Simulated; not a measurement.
Entries from a set of simulations; values are calculated unless marked as measured.

Simulated STM of Cu(100)-(3x1)-Si surface alloy. The cell holds 12 atoms: 11 Cu and 1 Si. Cell: a = 7.658 Å, b = 2.553 Å, c = 22.715 Å, α = 90.0°, β = 90.0°, γ = 90.0°. Vacuum lies along c. The calculation used plane-wave DFT, PBE-D3(BJ), built-in PAW; Tersoff-Hamann images (and 1 further level or step), with cutoff 420 eV, 8×24×1 k-mesh, Fermi-Dirac occupations, smearing width 0.05 eV, surface Cu(100)-(3x1)-Si surface alloy, biases (-0.2, -0.7, -1.5, 0.2, 0.7, 1.5) V, heights (2.5, 4) Å in one of its runs. The work function is 4.63 eV and the filled states, sample bias -0.2 V, setpoint the mean density at 2.5 Å are corrugation 0.42 Å, highest over Si. The filled states, sample bias -0.2 V, setpoint the mean density at 4 Å are corrugation 0.11 Å, highest over Si. The filled states, sample bias -0.7 V, setpoint the mean density at 2.5 Å are corrugation 0.37 Å, highest over Si, the filled states, sample bias -0.7 V, setpoint the mean density at 4 Å are corrugation 0.096 Å, highest 1.3 Å off the nearest upper atom (Cu) and the filled states, sample bias -1.5 V, setpoint the mean density at 2.5 Å are corrugation 0.34 Å, highest over Si. The filled states, sample bias -1.5 V, setpoint the mean density at 4 Å are corrugation 0.092 Å, highest over Si. The empty states, sample bias +0.2 V, setpoint the mean density at 2.5 Å are corrugation 0.40 Å, highest over Si. The empty states, sample bias +0.2 V, setpoint the mean density at 4 Å are corrugation 0.12 Å, highest over Si and the empty states, sample bias +0.7 V, setpoint the mean density at 2.5 Å are corrugation 0.33 Å, highest over Si. The empty states, sample bias +0.7 V, setpoint the mean density at 4 Å are corrugation 0.30 Å, highest 1.3 Å off the nearest upper atom (Cu) and the empty states, sample bias +1.5 V, setpoint the mean density at 2.5 Å are corrugation 0.32 Å, highest 0.7 Å off the nearest upper atom (Cu). The empty states, sample bias +1.5 V, setpoint the mean density at 4 Å are corrugation 0.36 Å, highest 1.3 Å off the nearest upper atom (Cu). It took 4 runs, 18 min in all on 4 threads of Arm Neoverse N1, shared host (the runs of this entry). The bright spots lie over Si or, by bias and height, over a site between the upper atoms in the filled states and over Si or, by bias and height, over a site between the upper atoms or, by bias and height, over a point to the side of Cu in the empty states, with corrugations from 0.092 to 0.42 Å. Between 3 and 5 Å the density falls as exp(−2κz) with κ from 1.05 to 1.21 Å⁻¹, so the current drops by a factor of 8.2 to 11 per ångström. The program's warnings: xc potential rough in thin density. The in-plane cell was held at the value typed in, not relaxed.

[Hosts, paths, dates, database ids (printed as entryN), source tags and the programs' standing remarks are cut or masked in the printed files.]
